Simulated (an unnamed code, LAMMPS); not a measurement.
# Glassy 61SiO2-13MgO-11CaO-15ZnO (mol %) (141 atoms) in motion, part 3 of 3

How do the atoms of glassy 61SiO2-13MgO-11CaO-15ZnO (mol %) (141 atoms) move, and what local order do they keep?

unnamed code; Kohn-Sham DFT, PBE, PAW (set soft_2), plane waves.

The cell: 33 Si, 7 Mg, 6 Ca, 8 Zn and 87 O. The quench rate of 50 K/ps far exceeds what a furnace or splat quench reaches. The network of bonds at the start is that of the classical potential that made the cell. The Brillouin zone is sampled at Γ only, in a cell whose shortest periodic width is 12 Å.

So far, density (g/cm³): step 5 (structure statistics late in the run) 2.79.

### Step 6. Single point at the last frame

The last frame is solved again with fuller output, to read the electronic structure of a thermally displaced geometry.

Input file input.yaml:

```yaml
crystal:
  lattice:
    - [12.4643, 0.0, 0.0]
    - [0.0, 12.4643, 0.0]
    - [0.0, 0.0, 12.4643]
  atoms:
    - { symbol: Si, position: [0.83767, 0.57457, 0.09111] }
    - { symbol: Si, position: [0.26865, 0.22372, 0.36937] }
    - { symbol: Si, position: [0.5605, 0.87932, 0.05463] }
    - { symbol: Si, position: [0.08795, 0.21639, 0.99931] }
    - { symbol: Si, position: [0.04514, 0.32728, 0.39918] }
    - { symbol: Si, position: [0.36949, 0.89629, 0.89754] }
    - { symbol: Si, position: [0.45395, 0.36097, 0.6768] }
    - { symbol: Si, position: [0.51389, 0.08295, 0.19202] }
    - { symbol: Si, position: [0.24794, 0.88808, 0.54443] }
    - { symbol: Si, position: [0.36799, 0.43259, 0.02064] }
    - { symbol: Si, position: [0.74688, 0.63273, 0.86313] }
    - { symbol: Si, position: [0.63198, 0.69943, 0.20139] }
    - { symbol: Si, position: [0.29078, 0.79586, 0.24622] }
    - { symbol: Si, position: [0.65493, 0.2836, 0.56027] }
    - { symbol: Si, position: [0.75937, 0.87001, 0.91456] }
    - { symbol: Si, position: [0.61445, 0.9604, 0.57318] }
    - { symbol: Si, position: [0.44772, 0.80736, 0.66649] }
    - { symbol: Si, position: [0.93903, 0.01308, 0.43049] }
    - { symbol: Si, position: [0.44947, 0.5864, 0.5665] }
    - { symbol: Si, position: [0.58016, 0.48798, 0.28824] }
    - { symbol: Si, position: [0.0306, 0.4741, 0.78639] }
    - { symbol: Si, position: [0.93019, 0.26373, 0.83652] }
    - { symbol: Si, position: [0.1174, 0.5192, 0.25712] }
    - { symbol: Si, position: [0.86371, 0.6165, 0.66185] }
    - { symbol: Si, position: [0.57769, 0.47051, 0.86755] }
    - { symbol: Si, position: [0.6882, 0.52218, 0.50493] }
    - { symbol: Si, position: [0.97128, 0.71172, 0.2286] }
    - { symbol: Si, position: [0.93797, 0.90146, 0.07199] }
    - { symbol: Si, position: [0.18559, 0.9887, 0.33085] }
    - { symbol: Si, position: [0.68826, 0.27492, 0.91414] }
    - { symbol: Si, position: [0.23939, 0.66814, 0.45624] }
    - { symbol: Si, position: [0.67248, 0.2778, 0.17023] }
    [... 103 atom lines left out ...]
    - { symbol: O, position: [0.14562, 0.5845, 0.49047] }
    - { symbol: O, position: [0.85273, 0.06043, 0.34264] }
    - { symbol: O, position: [0.03769, 0.97135, 0.76176] }
    - { symbol: O, position: [0.24799, 0.73137, 0.34662] }
    - { symbol: O, position: [0.17996, 0.12826, 0.03776] }
    - { symbol: O, position: [0.90242, 0.02127, 0.10761] }
kpoints:
  mp_grid: { grid: [1, 1, 1] }
hamiltonian:
  xc: pbe
scf:
  occupations: { method: fixed }
output:
  forces: true
  stress: true
  populations: true
  dos:
    method: { smearing: { sigma: 0.1 } }
    de: 0.1
    projected: { site_lists: { Ca: [Ca], Mg: [Mg], O: [O], Si: [Si], Zn: [Zn] } }
  eigenvalues: true
  write_density: true
  write_potential: true
  volumetric_format: npy
```

Started as:

```sh
$ dft run input.yaml --threads 4 --pin off --max-ram 8192MiB --backend cpu --events-out ev --progress --plain --runs-dir out
```

Numbers of over 12 decimals in the logs are rounded to 6 here.

The program printed:

```text
[...]
Crystal: 141 atoms, lattice volume = 1936.438 Å³
Basis set: ecut = 420 eV, 37705 PW (Γ), exchange–correlation on 180×180×180 points (8 copies of the dense FFT grid, shifted against one another)
Bands: 581, of which v1, the nominal top of the filled ones, is band 440 counted from 1 (439 counted from 0)
Symmetry: 1 space group operations
[...]
k-points: 1
[...]
SCF iter   1: F=—  HF=-121405.494134 eV  |F-HF|=—  |Δ(HF+E_count)|=         —  Δρ=2.20e-3  dr2=1.31e-1  ethr=1.77e-3  ⟨swp⟩=4.0  Hψ=2213  notcnv=0  defer=136
[...]
SCF iter  10: F=-121405.499397 eV  HF=-121405.499397 eV  |F-HF|=7.33e-9  |Δ(HF+E_count)|=   1.16e-7  Δρ=1.66e-6  dr2=4.87e-8  ethr=1.14e-11  ⟨swp⟩=25.0  Hψ=6020  notcnv=0
SCF 1 converged in 10 iterations: F = -121405.499397 eV  dr2 = 4.87e-8
[...]
SCF converged after 10 iterations
Free energy (F): -121405.499397 eV
[...]
Internal energy: -121405.499397 eV  (E = F + TS)
E sigma→0 (E₀):  -121405.499397 eV
Fermi energy:    4.136627 eV
[...]
--- Forces (eV/Å), atoms counted from 1 ---
  atom   1  Si    -2.21636563    -1.14170930     0.38035786
  atom   2  Si    -0.79333054    -0.49765977     1.04993057
  atom   3  Si     0.35561572    -0.00484095    -1.86920775
  atom   4  Si     1.34833569     0.52485539    -0.38809471
  atom   5  Si    -0.28886827    -1.34623506    -2.02026312
  atom   6  Si     1.34865933     0.87500860    -1.81065600
  atom   7  Si     0.40314453     3.89504106    -1.56077533
  atom   8  Si    -1.42753822     0.90184236    -0.55451953
  atom   9  Si     1.18010751     5.46881741    -0.22673389
  atom  10  Si     2.65496468    -0.81000589    -1.33637711
  atom  11  Si    -0.76525913     1.31742373     1.00955760
  atom  12  Si    -0.62491380    -0.43183234    -1.75465179
  atom  13  Si     2.62057318     1.03726194    -2.98218317
  atom  14  Si     1.52159414    -1.00469913    -0.35619131
[...]
atom 140  O     -0.31433998     0.44178060    -0.22384048
  atom 141  O      0.41919950    -0.68011447     0.43399077
  max |Σ_I F_I| component: 8.25e-5 eV/Å
--- Stress (GPa, compression-positive) ---
        0.167787       0.736994      -0.438848
        0.736995       0.037110      -0.302040
       -0.438849      -0.302040       1.527697
  P = ⅓ Tr σ = 0.5775 GPa (5.775 kbar)
--- Band table (eV) ---
[...]
--- Löwdin populations: 141 sites ---
  site symbol       q [e]
     0     Si      2.2945
     1     Si      2.3284
     2     Si      2.2225
[...]
140      O      7.0082
  spilling = 0.012264 (of n_electrons = 880.000000)
```

Wall time 67 s (4 threads of Arm Neoverse V1, shared host); peak memory 3.1 GiB; 4.3 min of CPU time.

The run gave:

```yaml
free_energy: -121405.4994 eV
free_energy_per_atom: -861.0319 eV/atom
scf_cycles: 10
pressure: 0.5775 GPa
r_m_s_force_component: 1.206 eV/Å
longest_force: 5.599 eV/Å
fermi_energy: 4.137 eV
spacing_of_highest_filled_and_lowest_empty_level: 2.756 eV
spilling_of_the_projection: 0.01226
```

Neighbours are counted within 2.16 Å (O-Si), 2.50 Å (O-Zn), 2.73 Å (O-Mg), 2.98 Å (O-Ca), the cutoffs taken from the dynamics.

Length of the force by element and coordination:

| element | coordination | atoms | mean length of the force (eV/Å) | spread | least | most |
| --- | --- | --- | --- | --- | --- | --- |
| Ca | all | 6 | 0.918 | 0.544 | 0.219 | 1.83 |
| Ca | 4 | 1 | 0.219 | 0 | 0.219 | 0.219 |
| Ca | 5 | 2 | 0.970 | 0.0617 | 0.909 | 1.03 |
| Ca | 6 | 1 | 0.315 | 0 | 0.315 | 0.315 |
| Ca | 7 | 2 | 1.52 | 0.312 | 1.20 | 1.83 |
| Mg | all | 7 | 1.21 | 0.565 | 0.430 | 2.15 |
| Mg | 4 | 4 | 1.39 | 0.669 | 0.430 | 2.15 |
| Mg | 5 | 2 | 0.963 | 0.262 | 0.701 | 1.22 |
| Mg | 6 | 1 | 0.969 | 0 | 0.969 | 0.969 |
| O | all | 87 | 1.65 | 0.830 | 0.436 | 3.98 |
| O | 2 | 40 | 1.60 | 0.796 | 0.436 | 3.39 |
| O | 3 | 37 | 1.71 | 0.903 | 0.587 | 3.98 |
| O | 4 | 10 | 1.62 | 0.643 | 0.916 | 2.97 |
| Si | all | 33 | 2.72 | 1.18 | 1.35 | 5.60 |
| Zn | all | 8 | 0.998 | 0.391 | 0.436 | 1.59 |
| Zn | 4 | 7 | 1.07 | 0.368 | 0.436 | 1.59 |
| Zn | 5 | 1 | 0.509 | 0 | 0.509 | 0.509 |

Löwdin charges by element and coordination (they lack the spilled electrons, 0.077 e an atom on average):

| element | coordination | atoms | mean charge (e) | spread | least | most |
| --- | --- | --- | --- | --- | --- | --- |
| Ca | all | 6 | 1.76 | 0.0259 | 1.73 | 1.80 |
| Ca | 4 | 1 | 1.80 | 0 | 1.80 | 1.80 |
| Ca | 5 | 2 | 1.75 | 0.0114 | 1.74 | 1.76 |
| Ca | 6 | 1 | 1.78 | 0 | 1.78 | 1.78 |
| Ca | 7 | 2 | 1.73 | 0.0035 | 1.73 | 1.73 |
| Mg | all | 7 | 1.63 | 0.0206 | 1.59 | 1.66 |
| Mg | 4 | 4 | 1.64 | 0.0102 | 1.63 | 1.66 |
| Mg | 5 | 2 | 1.60 | 0.0175 | 1.59 | 1.62 |
| Mg | 6 | 1 | 1.64 | 0 | 1.64 | 1.64 |
| O | all | 87 | -0.905 | 0.126 | -1.31 | -0.759 |
| O | 2 | 40 | -0.804 | 0.0548 | -1.01 | -0.759 |
| O | 3 | 37 | -0.973 | 0.0856 | -1.08 | -0.801 |
| O | 4 | 10 | -1.06 | 0.133 | -1.31 | -0.847 |
| Si | all | 33 | 1.69 | 0.0537 | 1.59 | 1.78 |
| Zn | all | 8 | 1.48 | 0.0132 | 1.47 | 1.51 |
| Zn | 4 | 7 | 1.48 | 0.0137 | 1.47 | 1.51 |
| Zn | 5 | 1 | 1.47 | 0 | 1.47 | 1.47 |

States in the cell by windows of 1 eV, zero at the Fermi level; the larger projections on atomic orbitals stand beside the total:

```
from (eV)  to (eV)  total   O p  Zn d  Si p
      -10       -9   16.9  11.2   0.1   0.9
       -9       -8   17.3  11.7   0.2   1.4
       -8       -7   27.9  19.5   1.0   3.6
       -7       -6   48.0  28.1  11.6   5.7
       -6       -5   81.4  37.7  33.8   5.4
       -5       -4   89.3  57.7  19.6   5.6
       -4       -3   93.2  77.6   6.2   3.9
       -3       -2  105.0  95.1   3.2   2.3
       -2       -1   84.6  78.3   2.4   1.3
       -1        0   35.9  32.7   1.4   0.5
        0        1    0.5   0.5   0.0   0.0
        1        2    0.0   0.0   0.0   0.0
        2        3    2.0   0.1   0.0   0.0
        3        4    6.7   1.1   0.0   0.4
        4        5   17.1   1.6   0.0   1.5
```

With fixed occupations the program's Fermi level is the highest filled level; weight inside the gap is the broadening of levels at its edges.

Between -26 and -10 eV lie 212 more states.

The stored curve holds about 812 of the 880 electrons; the rest, give or take the few that broadening carries across the Fermi level, lie in deeper levels below its range.

The levels nearest the highest filled one (over half full), pooled over k-points and spins:

```csv
level less the highest filled one (eV),occupation
-0.428,2
-0.35,2
-0.300,2
-0.193,2
-0.127,2
0,2
2.76,0
3.60,0
3.69,0
3.85,0
4.07,0
4.37,0
```

Electrostatic potential energy in the ac plane at fractional y = 0.455, with atoms of Si and Mg and Zn and O within 0.2 Å of it. With pseudopotentials it is smooth inside the atoms' cores, unlike the true potential.

Ten even steps from '0' (-43 eV) to '9' (11 eV), each cell a mean:
```
98521148976543551027889999999999999
99864579998888884235457899999999999
88888899999999999740004779999999999
54678999999999999850004789999999877
00158999999999999743467899999999974
00158999999999997201789999999999984
65678999999999998534899999999999987
88888999999999888889999999999999999
98777889999984478899999999999999999
86201588999940048999999988999999999
86100478999974479999998755899999999
87645789999999999999987656899999999
98888899999999999999988767899999999
99999999999999999999998888999999999
98899999999999976898888679999999999
41378999998878610276567789999999999
31267788776323532451015899999999999
87665688875000478862025899999999999
98876789987323689987657899999999999
98424899998622699999878999999889988
97201799999500499999999999995115999
99656999998744789999999999995115999
99876689997411378999999999999889999
98631248987300166579999999999999999
```
Columns run along a (12.5 Å; values clipped at the 3rd and 97th percentile), rows up along c (12.5 Å). Atoms in or near the plane, at fractional coordinates: Si at (0.58, 0.87), Mg at (0.10, 0.57), Zn at (0.13, 0.99), O at (0.85, 0.12), O at (0.09, 0.14), O at (0.39, 0.60), O at (0.52, 0.76), O at (0.49, 0.96).

Valence density in the ac plane at fractional y = 0.455, with atoms of Si and Mg and Zn and O within 0.2 Å of it. It is the smooth field of the valence electrons, not physical close to the nuclei.

Ten steps, logarithmic in the rise over the least value, from '0' (0 e/Å³) to '9' (18 e/Å³), each cell a mean:
```
01379842244432257764100000000000000
01134421233321236654212221000000011
11111100011100012332123432100001232
22111000000000001222123332000001333
21121100000000002455321110000001223
11233210000000014677420000000000112
22333210000000013565310000000000112
21222210000011222222100000000000112
11122100000145542100000011000000011
01687200000257753100001233210000000
02798300000145542000012355310000000
01243100000011210000011343210000000
00000000000000000000001222100000000
01100000000000011000012321000000000
23321000000001244321123442100000001
57642111221112467642123432000000013
67642123443212466532122210000000013
34432122333211233222232100000000001
12233211112233211112344210000000000
13565310002466420001343210012332100
14777410002577520000111100025775210
12454210001355420000000000125775210
01233311011222221110000000012432100
01368742123321234542000000000110000
```
Columns run along a (12.5 Å), rows up along c (12.5 Å). Atoms in or near the plane, at fractional coordinates: Si at (0.58, 0.87), Mg at (0.10, 0.57), Zn at (0.13, 0.99), O at (0.85, 0.12), O at (0.09, 0.14), O at (0.39, 0.60), O at (0.52, 0.76), O at (0.49, 0.96).

Mean Löwdin charges: Ca +1.76, Mg +1.63, O -0.90, Si +1.69, Zn +1.48 e (they miss 1.2 % of the electrons, so they add up to more than the cell's charge).

The surroundings of Zn54, which has 5 bonded neighbours where the commonest count for Zn is 4, nearest first, numbered as they follow in the input and with coordinates relative to it.

```csv
atom,x,y,z,distance (Å),bonds,Löwdin charge (e),Fx,Fy,Fz (eV/Å)
Zn54,0.00,0.00,0.00,0.00,5,1.47,0.44,-0.02,-0.26
O77,1.26,-1.34,0.57,1.93,3,-0.98,-0.01,0.15,1.50
O63,-1.50,0.69,-1.14,2.01,4,-1.00,1.52,-0.21,-0.10
O120,0.68,0.70,1.97,2.20,3,-0.84,0.75,-2.38,-2.82
O98,1.19,0.04,-1.90,2.24,4,-1.04,-1.33,-0.88,0.53
O96,-1.91,-0.45,1.11,2.25,3,-0.84,0.36,1.94,-0.23
Si28,-2.68,0.54,-0.05,2.74,4,1.61,-1.28,1.29,1.58
Si13,1.71,-0.78,2.13,2.84,4,1.68,2.62,1.04,-2.98
Ca43,1.08,-2.29,-1.94,3.19,4,1.80,0.05,-0.02,0.21
Ca45,0.35,2.17,-2.36,3.23,7,1.73,0.10,-0.81,-1.64
O140,0.33,3.37,-0.47,3.42,3,-1.00,-0.31,0.44,-0.22
Si27,-2.27,-1.83,1.91,3.48,4,1.70,0.25,-0.11,1.46
Si6,2.69,0.48,-2.22,3.52,4,1.64,1.35,0.88,-1.81
Si29,0.40,1.63,3.18,3.60,4,1.73,0.62,3.15,4.19
```

The column of bonds counts only the pairs O-Si within 2.16 Å, O-Zn within 2.50 Å, O-Mg within 2.73 Å, O-Ca within 2.98 Å; other neighbours, such as metal atoms beside each other in a compound, aren't counted, and periodic images can show an atom twice.

### Step 7. What came out

```yaml
mean_temperature_second_half: 611.7 K
temperature_swing_second_half: 17.19 K
mean_pressure_second_half: 0.8334 GPa
slope_of_the_conserved_energy_against_time_by_least_squares: 0.0448 meV/atom/ps
free_energy_per_atom: -861.0319 eV/atom
pressure: 0.5775 GPa
r_m_s_force_component: 1.206 eV/Å
spacing_of_highest_filled_and_lowest_empty_level: 2.756 eV
wall_time_of_the_3_dft_runs: 44 min
```

What this shows: Over the second half of 110 fs the temperature averages 612 K with swings of 17 K r.m.s. The conserved energy stays within 0.088 meV/atom, peak to peak. The count of bonds goes from 225 in the first frame to 231 in the last, by one set of cutoffs: 2 pairs passed out of them and 8 came within. The run spans 0.11 ps, too short for its means to be equilibrium values. Counting bonds as in the table, 33 % of Ca atoms have 5 and as many 7, 57 % of Mg atoms have 4, 46 % of O atoms have 2 and all Si atoms have 4 bonded neighbours. Counting bonds to Si alone, not to Zn, 54 % of the oxygens join two of these atoms and 44 % one; 2 % join none. Between filled and empty levels lie 2.76 eV (at Γ alone); a semilocal functional tends to put such gaps too low. In a disordered cell it changes from sample to sample, and tail or defect levels can set it.

What to keep in mind: The network of bonds at the start is that of the classical potential that made the cell; in DFT 2 of its 225 bonded pairs passed out of the cutoffs and 8 came within them. The pressure of a single frame lacks the kinetic term, about 0.61 GPa here.

[Logs are printed without paths, hosts, clocks, repeated set-up lines and the standing remarks that a program may print on its own settings, such as how far it seeks lower states.]

[Hosts, paths, dates, database ids (printed as entryN), source tags and the programs' standing remarks are cut or masked in the printed files.]
